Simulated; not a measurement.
# Te on W(110): change of the work function, part 4 of 5

Aim: the work function of W(110) at several coverages of Te (longbridge site), and the dipole that each adsorbate carries.

Plane-wave DFT, r2SCAN, built-in PAW.

So far, work function, upper face (eV): step 2 (the clean slab) 4.90; step 3 (17 atoms, coverage 0.25 ML, cell 2x2) 4.36; step 4 (18 atoms, coverage 0.5 ML, cell 2x2) 3.76; step 5 (5 atoms, coverage 1 ML, cell 1x1) 3.16.

**7. The slab at 0.25 ML, atoms frozen**

This step: plane-wave DFT, r2SCAN, built-in PAW.

System of this step: TeW16 (Te/W(110)). The cell holds 17 atoms: 16 W and 1 Te. Its edges and angles: a = 5.473 Å, b = 5.473 Å, c = 27.381 Å, α = 90.0°, β = 90.0°, γ = 70.5°. Vacuum lies along c.

To see where the charge goes, the covered slab, the bare substrate and the adsorbate layer are each run at the same frozen positions and on the same grid.

Contents of input.yaml:

```yaml
crystal:
  lattice:
    - [4.468914857, -3.16, 0.0]
    - [4.468914857, 3.16, 0.0]
    - [0.0, 0.0, 27.3814826464]
  atoms:
    - { symbol: W, position: [0.0, 0.0, 0.3286892867] }
    - { symbol: W, position: [0.25, 0.25, 0.4102939777] }
    - { symbol: W, position: [0.0, 0.0, 0.4924383476] }
    - { symbol: W, position: [0.2497772269, 0.2497772269, 0.5734060134] }
    - { symbol: W, position: [0.0, 0.5, 0.3286892867] }
    - { symbol: W, position: [0.25, 0.75, 0.4102939777] }
    - { symbol: W, position: [0.0, 0.5, 0.4933149535] }
    - { symbol: W, position: [0.2630260327, 0.7369739673, 0.571802238] }
    - { symbol: W, position: [0.5, 0.0, 0.3286892867] }
    - { symbol: W, position: [0.75, 0.25, 0.4102939777] }
    - { symbol: W, position: [0.5, 0.0, 0.4933149535] }
    - { symbol: W, position: [0.7369739673, 0.2630260327, 0.571802238] }
    - { symbol: W, position: [0.5, 0.5, 0.3286892867] }
    - { symbol: W, position: [0.75, 0.75, 0.4102939777] }
    - { symbol: W, position: [0.5, 0.5, 0.4908207411] }
    - { symbol: W, position: [0.7502227731, 0.7502227731, 0.5734060134] }
    - { symbol: Te, position: [0.0, 0.0, 0.6499111232] }
kpoints:
  mp_grid: { grid: [6, 6, 1] }
hamiltonian:
  xc: r2scan
scf:
  occupations: { method: fermi_dirac, width: 0.1 }
  convergence: { dr2_threshold: 1.0e-08 }
efield:
  axis: 3
  dipole_correction: true
  ramp_position: 0.97
  ramp_width: 0.06
output:
  write_potential: true
  write_density: true
  volumetric_format: npy
```

On the command line:

```
> dft run input.yaml --threads 4 --pin off --max-ram 12288MiB --backend cpu --events-out ev --progress --plain --runs-dir out
```

Numbers of over 12 decimals in the logs are rounded to 6 here.

The program printed:

```text
[...]
Crystal: 17 atoms, lattice volume = 773.350 Å³
Basis set: ecut = 500 eV, 19525 PW (Γ), exchange–correlation on 160×160×800 points (64 copies of the dense FFT grid, shifted against one another)
Bands: 144, of which v1, the nominal top of the filled ones, is band 120 counted from 1 (119 counted from 0)
Symmetry: 4 space group operations
[...]
k-points: 13 of 36
[...]
SCF iter   1: F=—  HF=-173342.085585 eV  |F-HF|=—  |Δ(HF+E_count)|=         —  Δρ=8.15e-3  dr2=6.67e0  dr2_τ=8.13e-1  ethr=1.77e-3  p=0.169 e·Å  D=3.96e-2 V/Å  ΔV_dip=-1.09 eV  dr2_dipole=1.84e0  V_vac-E_F(+/−)=4.16/5.24 eV  ⟨swp⟩=9.5  Hψ=9331  notcnv=0
[...]
SCF iter  11: F=-173342.168770 eV  HF=-173342.168770 eV  |F-HF|=1.14e-9  |Δ(HF+E_count)|=   5.85e-9  Δρ=3.17e-7  dr2=1.83e-9  dr2_τ=1.40e-10  ethr=4.17e-12  p=0.099 e·Å  D=2.31e-2 V/Å  ΔV_dip=-0.63 eV  dr2_dipole=7.78e-11  V_vac-E_F(+/−)=4.36/5.00 eV  ⟨swp⟩=2.8  Hψ=3324  notcnv=0
SCF 1 converged in 11 iterations: F = -173342.168770 eV  dr2 = 1.83e-9
[...]
SCF converged after 11 iterations
Free energy (F): -173342.168770 eV
[...]
Internal energy: -173341.840411 eV  (E = F + TS)
E sigma→0 (E₀):  -173342.004591 eV
Entropy (-TS):   -0.328359 eV (-19.315 meV/atom)
Fermi energy:    4.867117 eV
Dipole field:    D = 0.023083 V/Å  (p = 0.098653 e·Å, saw-weighted, corrected)
Work function:   Φ+ = 4.3643 eV   Φ− = 4.9964 eV
[...]
--- Band table (eV; the first three rows and the last of 13) ---
  k-point 0: bands = [... 116 lower, 5.2817, 5.3803, 5.5142, 5.5795, 5.7105, 5.8491, 5.9777, 6.0623, ... 20 higher]
  k-point 1: bands = [... 116 lower, 4.8942, 4.9319, 5.0049, 5.0684, 5.6110, 5.9379, 5.9969, 6.2021, ... 20 higher]
  k-point 2: bands = [... 116 lower, 3.9612, 4.3573, 4.6335, 4.9314, 5.0509, 5.2569, 5.5788, 5.7721, ... 20 higher]
  k-point 12: bands = [... 116 lower, 3.9567, 3.9953, 4.1390, 4.1960, 4.2536, 4.3647, 4.3789, 4.8305, ... 20 higher]
```

Wall time 2.3 min (4 threads of Arm Neoverse V1, shared host); peak memory 4.7 GiB.

Numbers from this step:

| Quantity | Value |
| --- | --- |
| energy at zero smearing | -173342.0046 eV |
| work function, upper face | 4.364 eV |
| work function, lower face | 4.996 eV |
| dipole along the normal | 0.09865 e·Å |
| step between the vacuum levels | -0.6321 eV |

The work function of the upper face is 4.36 eV.

**8. The substrate of the 0.25 ML cell alone**

System of this step: Te/W(110), substrate alone, atoms held. The cell holds 16 atoms: 16 W. Its edges and angles: a = 5.473 Å, b = 5.473 Å, c = 27.381 Å, α = 90.0°, β = 90.0°, γ = 70.5°. Vacuum lies along c.

The second part, atoms unmoved.

input.yaml, as its differences from that of step 7:

```diff
@@ -22,3 +22,2 @@
     - { symbol: W, position: [0.7502227731, 0.7502227731, 0.5734060134] }
-    - { symbol: Te, position: [0.0, 0.0, 0.6499111232] }
 kpoints:
```

The program printed:

```text
[...]
Crystal: 16 atoms, lattice volume = 773.350 Å³
Basis set: ecut = 500 eV, 19525 PW (Γ), exchange–correlation on 160×160×800 points (64 copies of the dense FFT grid, shifted against one another)
Bands: 135, of which v1, the nominal top of the filled ones, is band 112 counted from 1 (111 counted from 0)
Symmetry: 4 space group operations
[...]
k-points: 13 of 36
[...]
SCF iter   1: F=—  HF=-166344.409711 eV  |F-HF|=—  |Δ(HF+E_count)|=         —  Δρ=9.99e-3  dr2=8.14e0  dr2_τ=8.46e-1  ethr=1.77e-3  p=0.006 e·Å  D=1.49e-3 V/Å  ΔV_dip=-0.04 eV  dr2_dipole=3.01e-4  V_vac-E_F(+/−)=5.16/5.20 eV  ⟨swp⟩=10.1  Hψ=9022  notcnv=0
[...]
SCF iter  10: F=-166344.289210 eV  HF=-166344.289210 eV  |F-HF|=5.24e-9  |Δ(HF+E_count)|=   4.60e-9  Δρ=5.01e-7  dr2=2.54e-9  dr2_τ=3.88e-10  ethr=4.46e-12  p=0.006 e·Å  D=1.46e-3 V/Å  ΔV_dip=-0.04 eV  dr2_dipole=1.71e-11  V_vac-E_F(+/−)=4.94/4.98 eV  ⟨swp⟩=8.5  Hψ=5062  notcnv=0
SCF 1 converged in 10 iterations: F = -166344.289210 eV  dr2 = 2.54e-9
[...]
SCF converged after 10 iterations
Free energy (F): -166344.289210 eV
[...]
Internal energy: -166343.904827 eV  (E = F + TS)
E sigma→0 (E₀):  -166344.097018 eV
Entropy (-TS):   -0.384382 eV (-24.024 meV/atom)
Fermi energy:    4.108126 eV
Dipole field:    D = 0.001464 V/Å  (p = 0.006255 e·Å, saw-weighted, corrected)
Work function:   Φ+ = 4.9425 eV   Φ− = 4.9825 eV
[...]
--- Band table (eV; the first three rows and the last of 13) ---
  k-point 0: bands = [... 108 lower, 4.7643, 4.7654, 4.7756, 4.7860, 4.8289, 4.9694, 5.2812, 5.3164, ... 19 higher]
  k-point 1: bands = [... 108 lower, 4.1700, 4.1956, 4.2855, 4.3224, 4.6791, 5.2043, 5.4030, 5.4381, ... 19 higher]
  k-point 2: bands = [... 108 lower, 3.2580, 3.6898, 3.8331, 4.1065, 4.2260, 4.3528, 4.7233, 4.9105, ... 19 higher]
  k-point 12: bands = [... 108 lower, 3.2469, 3.2535, 3.2886, 3.4379, 3.4895, 3.5303, 3.7254, 3.8031, ... 19 higher]
```

It took 2 min on 4 threads; peak memory 4.3 GiB.

This step gave:

* energy at zero smearing: -166344.0970 eV
* work function, upper face: 4.942 eV
* work function, lower face: 4.983 eV
* dipole along the normal: 0.006255 e·Å
* step between the vacuum levels: -0.04008 eV

The work function of the upper face is 4.94 eV.

**9. The adsorbate layer of the 0.25 ML cell alone**

System of this step: Te/W(110), adsorbate layer alone, atoms held. The cell holds 1 atom: 1 Te. Its edges and angles: a = 5.473 Å, b = 5.473 Å, c = 27.381 Å, α = 90.0°, β = 90.0°, γ = 70.5°. Vacuum lies along c.

The third part; a free layer of atoms may carry a moment, so spin is on.

input.yaml, the sections that differ from step 8:

```yaml
crystal:
  lattice:
    - [4.468914857, -3.16, 0.0]
    - [4.468914857, 3.16, 0.0]
    - [0.0, 0.0, 27.3814826464]
  atoms:
    - { symbol: Te, position: [0.0, 0.0, 0.6499111232], spin: 1.0 }
magnetization:
  spin_polarized: true
# kpoints, hamiltonian, scf, efield, output: as in step 8
```

The program printed:

```text
[...]
Crystal: 1 atoms, lattice volume = 773.350 Å³
Basis set: ecut = 500 eV, 19525 PW (Γ), exchange–correlation on 160×160×800 points (64 copies of the dense FFT grid, shifted against one another)
Bands: 13, of which v1, the nominal top of the filled ones, is band 8 counted from 1 (7 counted from 0)
Symmetry: 4 space group operations
k-points: 13 of 36
[...]
Starting moments: Σ|m| = 1 μB on 1 of 1 site
[...]
SCF iter  17: F=—  HF=-6992.585471 eV  |F-HF|=—  |Δ(HF+E_count)|=   1.19e-3  Δρ=1.26e-4 (↑5.29e-5 ↓1.26e-4)  dr2=7.34e-5  dr2_τ=2.89e-7  dr2_m=5.35e-5  M=2.000 μB ∫|m|=2.016 μB  β_m=1.20  ethr=1.15e-5  p=0.000 e·Å  D=5.43e-7 V/Å  ΔV_dip=-0.00 eV  dr2_dipole=8.10e-12  V_vac-E_F(+/−)=4.95/4.95 eV  ⟨swp⟩=2.0  Hψ=578  notcnv=0
[...]
spin-set hold released at iteration 17 (site moments' squared step at or under half its running peak, from the soft ceiling on): the magnetisation degrees of freedom join the quasi-Newton model from the next iteration; the mixer history was flushed
SCF iter  18: F=—  HF=-6992.585932 eV  |F-HF|=—  |Δ(HF+E_count)|=   4.62e-4  Δρ=8.87e-5 (↑2.38e-5 ↓8.87e-5)  dr2=1.22e-4  dr2_τ=1.34e-7  dr2_m=8.36e-6  M=2.000 μB ∫|m|=2.018 μB  β_m=1.20  ethr=4.58e-7  p=-0.000 e·Å  D=-4.15e-8 V/Å  ΔV_dip=0.00 eV  dr2_dipole=5.03e-13  V_vac-E_F(+/−)=4.94/4.94 eV  ⟨swp⟩=3.5  Hψ=659  notcnv=0  κ⁻¹=1.0e0(r=1)
[...]
SCF iter  23: F=-6992.585954 eV  HF=-6992.585954 eV  |F-HF|=1.45e-8  |Δ(HF+E_count)|=   3.03e-8  Δρ=5.78e-7 (↑3.61e-7 ↓5.78e-7)  dr2=4.90e-9  dr2_τ=3.21e-11  dr2_m=6.41e-10  M=2.000 μB ∫|m|=2.019 μB  ethr=6.25e-11  p=0.000 e·Å  D=3.98e-8 V/Å  ΔV_dip=-0.00 eV  dr2_dipole=3.89e-16  V_vac-E_F(+/−)=4.94/4.94 eV  ⟨swp⟩=4.2  Hψ=1758  notcnv=0
SCF 1 converged in 23 iterations: F = -6992.585954 eV  dr2 = 4.90e-9
[...]
this state was not tested for a lower state beside it, because the mixer in use, unlike msr1, does not test its closes by its own steps (another_mixer; see scf.mixing.algorithm and scf.lower_state_search)
SCF converged after 23 iterations
Magnetization: 1.9999 μB (8.9999 up, 7.0001 down)
Absolute magnetization: 2.0262 μB (∫|ρ↑−ρ↓|, with the PAW one-centre terms)
[...]
Per-site moments (μB) at R_I (Å): [(1.937518, 2.257728)]
Free energy (F): -6992.585954 eV
[...]
Internal energy: -6992.558091 eV  (E = F + TS)
E sigma→0 (E₀):  -6992.572022 eV
Entropy (-TS):   -0.027863 eV (-27.863 meV/atom)
Fermi energy:    -4.387263 eV
Dipole field:    D = 0.000000 V/Å  (p = 0.000000 e·Å, saw-weighted, corrected)
Work function:   Φ+ = 4.9407 eV   Φ− = 4.9407 eV
[...]
--- Band table (eV; the first three rows and the last of 26) ---
  k-point 0 ↑: bands = [... 4 lower, -41.7229, -15.6591, -6.5834, -6.3542, -5.1713, -0.0846, 0.6289, 0.6391, ... 1 higher]
  k-point 1 ↑: bands = [... 4 lower, -41.7229, -15.6536, -6.5709, -6.4027, -5.2328, 0.1612, 0.7754, 0.7927, ... 1 higher]
  k-point 2 ↑: bands = [... 4 lower, -41.7229, -15.6425, -6.5453, -6.5042, -5.3344, 0.7460, 1.1362, 1.2733, ... 1 higher]
  k-point 12 ↓: bands = [... 4 lower, -41.5936, -13.6523, -5.0712, -4.0152, -3.8960, 1.6135, 2.0691, 2.4281, ... 1 higher]
```

It took 48 s on 4 threads; peak memory 2.1 GiB; 3.1 min of CPU time.

This step gave:

```
energy at zero smearing : -6992.5720 eV
total moment            : 2.000 μB
site moments            : 1.938 μB
dipole along the normal : 2.28e-7 e·Å
```

Site moment by atom:

```csv
atom,site moment (μB)
Te1,1.94
```

The free layer carries a moment of 2.0 μB a cell.

**10. Density difference at 0.25 ML**

This step: plane-wave DFT, r2SCAN, built-in PAW; density difference on adsorption.

The densities of the parts are taken from that of the whole and averaged over planes; the first moment of what is left gives the step in the potential.

Numbers from this step:

```
largest charge moved                 : 0.004345 e/Å²
potential step from the moved charge : -0.5919 eV
```

The electron density difference oscillates, so the rows of the table below give means over windows of 1 Å about each position, cut where the curve ends. Its maxima inside the range that stand out by 2 % of the span (Å: e/Å³): 9.6: 3.1e-4, 12.0: 2.7e-4, 13.4: 6.0e-4, 14.9: 0.00117, 15.7: 0.00305, 16.8: 0.0121, 18.8: 0.00130. Its minima: 10.4: -2.7e-4, 12.7: -4.6e-4, 14.4: -3.1e-4, 15.3: -0.00135, 16.2: -0.0106, 17.9: -0.00751.

Planar mean, whole system less its parts. Table of electron density difference by z; means over each step:

z (Å), electron density difference (e/Å³) and a bar from the least value:
```
        4     0.0000 ############
        5     0.0000 ############
        6     0.0000 ############
        7     0.0001 ############
        8     0.0000 ############
        9    -0.0001 ############
       10     0.0000 ############
       11    -0.0001 ############
       12     0.0001 #############
       13     0.0000 ############
       14     0.0001 #############
       15     0.0001 #############
       16    -0.0028 #####
       17     0.0067 ##############################
       18    -0.0046 
       19     0.0006 ##############
       20    -0.0001 ############
       21     0.0000 ############
       22     0.0000 ############
       23     0.0000 ############
```

Planar mean, whole system less its parts. The electrons moved below z by z:

```csv
z (Å),electrons moved below z (e/Å²)
4,9.4e-8
5,9.1e-7
6,7.5e-6
7,4.4e-5
8,8.2e-5
9,-6.9e-5
10,5.5e-5
11,-5.5e-5
12,-4.1e-5
13,-1.5e-4
14,2.8e-4
15,4.8e-4
16,-5.7e-5
17,0.00284
18,9.7e-4
19,8.4e-5
20,4.8e-5
21,4.3e-6
22,3.8e-7
```

**11. Varying the input**

This step: plane-wave DFT, r2SCAN, built-in PAW.

System of this step: TeW4 (Te/W(110)). The cell holds 5 atoms: 4 W and 1 Te. Cell: a = 2.737 Å, b = 2.737 Å, c = 27.381 Å, α = 90.0°, β = 90.0°, γ = 70.5°. Vacuum lies along c.

An input spoilt on purpose, to show how the run answers: it repeats the earlier run at 1 ML with scf.mixing to algorithm: anderson, beta: 0.005, ndim: 1, and scf.max_iter set to 50.

Contents of input.yaml:

```yaml
crystal:
  lattice:
    - [2.2344574285, -1.58, 0.0]
    - [2.2344574285, 1.58, 0.0]
    - [0.0, 0.0, 27.3814826464]
  atoms:
    - { symbol: W, position: [0.0, 0.0, 0.3286892867] }
    - { symbol: W, position: [0.5, 0.5, 0.4102939777] }
    - { symbol: W, position: [0.0, 0.0, 0.4925536214] }
    - { symbol: W, position: [0.5, 0.5, 0.5717877185] }
    - { symbol: Te, position: [0.0, 0.0, 0.6713107133] }
kpoints:
  mp_grid: { grid: [12, 12, 1] }
hamiltonian:
  xc: r2scan
scf:
  occupations: { method: fermi_dirac, width: 0.1 }
  convergence: { dr2_threshold: 1.0e-08 }
  mixing: { algorithm: anderson, beta: 0.005, ndim: 1 }
  max_iter: 50
efield:
  axis: 3
  dipole_correction: true
  ramp_position: 0.97
  ramp_width: 0.06
relax:
  f_tol: 0.02
  max_steps: 60
  constraints: [{ sites: [0, 1] }]
output:
  bader: true
  write_potential: true
  write_density: true
  volumetric_format: npy
```

The program printed:

```text
The last accepted step is kept in <dir> (removed where the run ends without a failure and the disk answers)
Engine: dft, aarch64-unknown-linux-gnu
Pseudopotentials: kind: paw
Pseudopotential: W, paw, valence charge 14, recommended cutoff 500 eV (meta_gga), W.paw
Pseudopotential: Te, paw, valence charge 16, recommended cutoff 500 eV (meta_gga), Te.paw
Functional definition: r2SCAN
  parameter k0 = 0.174
  parameter k1 = 0.065
  parameter a1 = 4.9479
  exchange = r2scan_x(k0 = k0, k1 = k1, a1 = a1)
  correlation = r2scan_c
Crystal: 5 atoms, lattice volume = 193.338 Å³
Basis set: ecut = 500 eV, 4823 PW (Γ), exchange–correlation on 80×80×800 points (64 copies of the dense FFT grid, shifted against one another)
Bands: 44, of which v1, the nominal top of the filled ones, is band 36 counted from 1 (35 counted from 0)
Symmetry: 4 space group operations
Space group: Cmm2 (ITA 35), of the structure as read, at distance tolerance 5.8e-5 Å
k-points: 43 of 144
Non-local potential: W, projectors of the file, l = 0: 3, l = 1: 2, l = 2: 2, l = 3: 1
Non-local potential: Te, projectors of the file, l = 0: 2, l = 1: 2, l = 2: 2, l = 3: 2
PAW form: soft (Blöchl's): semilocal exchange-correlation on the pseudo side does not see the compensation charge
PAW frozen core: W, regenerated for the run's functional (the file was generated under x = pbe(κ = 0.804, μ = 0.219515), c = pbe(β = 0.066725))
PAW frozen core: Te, regenerated for the run's functional (the file was generated under x = pbe(κ = 0.804, μ = 0.219515), c = pbe(β = 0.066725))
PAW one-centre angular grid: W, 590 points (default); XC on 160 Gauss nodes
PAW one-centre angular grid: Te, 590 points (default); XC on 160 Gauss nodes
Initial density: superposition of atomic densities (neutral atoms: chi_scale 0, normalization atom), corrected by the library's trained network
Initial wavefunctions: pseudopotential atomic-orbital guess
Functional: x = r2scan, c = r2scan; τ floored in thin density (d = 2e-4 eV/Å³)
SCF iter   1: F=—  HF=-48580.298966 eV  |F-HF|=—  |Δ(HF+E_count)|=         —  Δρ=1.18e-2  dr2=1.21e1  dr2_τ=2.51e-1  ethr=1.77e-3  p=0.014 e·Å  D=1.27e-2 V/Å  ΔV_dip=-0.35 eV  dr2_dipole=5.78e0  V_vac-E_F(+/−)=4.58/4.93 eV  ⟨swp⟩=9.7  Hψ=9428  notcnv=0
efield: sawtooth ramp at fractional position 0.9700 (set: `efield.ramp_position`, or a place that a band, a saddle search or an elastic batch's reference lends), width 0.0600; the density the first Hamiltonian is built on has a dipole p = 0.014 e·Å; the dipole correction subtracts the counter field D = 1.27e-2 V/Å, which shifts the + side's vacuum level by -0.35 eV against the − side's; the planar-averaged density in the ramp window peaks in size at 1.5e-5 e/Å³
preconditioner: auto → LDOS  [metal: Δε(μ)=0.013 eV  Ē_g=6.081 eV  σ=0.100 eV  W_gap=0.03  n_scr=20 (ndim 1)  ℏωp=14.6 eV  f_vac=0.512  D(μ)=3.66/eV (n_scr^D=16)  β=0.005 kept]
[...]
SCF iter   9: F=—  HF=-48580.347055 eV  |F-HF|=—  |Δ(HF+E_count)|=   1.74e-3  Δρ=1.13e-2  dr2=1.10e1  dr2_τ=2.70e-3  ethr=1.77e-3  p=0.016 e·Å  D=1.46e-2 V/Å  ΔV_dip=-0.40 eV  dr2_dipole=5.39e0  V_vac-E_F(+/−)=4.53/4.93 eV  ⟨swp⟩=1.2  Hψ=1903  notcnv=0
[...]
Mixer restart at iter 31: flushing history
iteration 31: the SCF's residuals had fallen too slowly under its mixing. It goes on by minimising its free energy, and can end on another state than longer mixing would; under `scf.algorithm: density_mixing` no SCF does so, but by `scf.convergence.dm_fallback`
[...]
SCF iter  34: F=—  HF=-48580.136515 eV  |F-HF|=—  |Δ(HF+E_count)|=   1.63e-3  Δρ=1.17e-4  dr2=2.81e-4  dr2_τ=3.17e-6  ethr=1.39e-6  p=0.063 e·Å  D=5.88e-2 V/Å  ΔV_dip=-1.61 eV  dr2_dipole=5.11e-6  V_vac-E_F(+/−)=3.41/5.02 eV  ⟨swp⟩=1.0  Hψ=4220  notcnv=0
SCF iter  35: F=—  HF=-48580.136499 eV  |F-HF|=—  |Δ(HF+E_count)|=   1.61e-5  Δρ=3.91e-5  dr2=2.90e-5  dr2_τ=3.12e-7  ethr=3.90e-7  p=0.064 e·Å  D=5.94e-2 V/Å  ΔV_dip=-1.63 eV  dr2_dipole=1.42e-6  V_vac-E_F(+/−)=3.40/5.03 eV  ⟨swp⟩=1.0  Hψ=4001  notcnv=0
SCF iter  36: F=—  HF=-48580.136497 eV  |F-HF|=—  |Δ(HF+E_count)|=   1.66e-6  Δρ=9.08e-6  dr2=8.98e-6  dr2_τ=1.52e-8  ethr=4.03e-8  p=0.063 e·Å  D=5.93e-2 V/Å  ΔV_dip=-1.62 eV  dr2_dipole=5.21e-6  V_vac-E_F(+/−)=3.40/5.03 eV  ⟨swp⟩=1.0  Hψ=3963  notcnv=0
SCF iter  37: F=—  HF=-48580.136497 eV  |F-HF|=—  |Δ(HF+E_count)|=   8.72e-8  Δρ=3.85e-6  dr2=2.10e-7  dr2_τ=4.24e-9  ethr=1.25e-8  p=0.063 e·Å  D=5.93e-2 V/Å  ΔV_dip=-1.62 eV  dr2_dipole=6.52e-9  V_vac-E_F(+/−)=3.40/5.02 eV  ⟨swp⟩=1.0  Hψ=3956  notcnv=0
SCF iter  38: F=-48580.136497 eV  HF=-48580.136497 eV  |F-HF|=8.92e-9  |Δ(HF+E_count)|=   1.18e-8  Δρ=9.28e-7  dr2=9.40e-9  dr2_τ=1.37e-10  ethr=1.39e-11  p=0.063 e·Å  D=5.93e-2 V/Å  ΔV_dip=-1.62 eV  dr2_dipole=1.77e-10  V_vac-E_F(+/−)=3.40/5.02 eV  ⟨swp⟩=11.0  Hψ=14487  notcnv=0
SCF iter  39: F=-48580.136497 eV  HF=-48580.136497 eV  |F-HF|=8.89e-9  |Δ(HF+E_count)|=  2.18e-11  Δρ=9.28e-7  dr2=9.40e-9  dr2_τ=1.37e-10  ethr=1.31e-11  p=0.063 e·Å  D=5.93e-2 V/Å  ΔV_dip=-1.62 eV  dr2_dipole=1.77e-10  V_vac-E_F(+/−)=3.40/5.02 eV  ⟨swp⟩=8.9  Hψ=15196  notcnv=0
SCF 1 converged in 39 iterations: F = -48580.136497 eV  dr2 = 9.40e-9
[...]
relax step   1: F+E_penalty+E_count = -48580.13649717 eV  Δ(F+E_penalty+E_count) = +0.000e0 eV  max|allowed force component| = 3.906e-1 eV/Å  Δτ_max = 0.0000 Å  (39 SCF iters, accepted)
[...]
relax step   2: F+E_penalty+E_count = -48580.13471144 eV  Δ(F+E_penalty+E_count) = +1.786e-3 eV  max|allowed force component| = 7.489e-1 eV/Å  Δτ_max = 0.1983 Å  (39 SCF iters, rejected (line search))
[...]
relax step   4: F+E_penalty+E_count = -48580.16836628 eV  Δ(F+E_penalty+E_count) = -2.048e-3 eV  max|allowed force component| = 8.561e-2 eV/Å  Δτ_max = 0.0954 Å  (39 SCF iters, accepted)
[...]
efield: sawtooth ramp at fractional position 0.9700 (set: `efield.ramp_position`, or a place that a band, a saddle search or an elastic batch's reference lends), width 0.0600; the density the first Hamiltonian is built on has a dipole p = 0.074 e·Å; the dipole correction subtracts the counter field D = 6.93e-2 V/Å, which shifts the + side's vacuum level by -1.90 eV against the − side's; the planar-averaged density in the ramp window peaks in size at 2.2e-6 e/Å³
[...]
```

Wall time 10 min (4 threads); peak memory 1.5 GiB.

The run was cut off at its time limit.

The fault put into the input: mixing far too weak.

[end of part 4 of 5]

[Logs are printed without paths, hosts, clocks, repeated set-up lines and the standing remarks that a program may print on its own settings, such as how far it seeks lower states.]

[Hosts, paths, dates, database ids (printed as entryN), source tags and the programs' standing remarks are cut or masked in the printed files.]

[Maps of the electrostatic potential energy from the program leave out the sawtooth potential of an applied field or a dipole correction, so their vacuum need not be flat; planar profiles and work functions include it.]
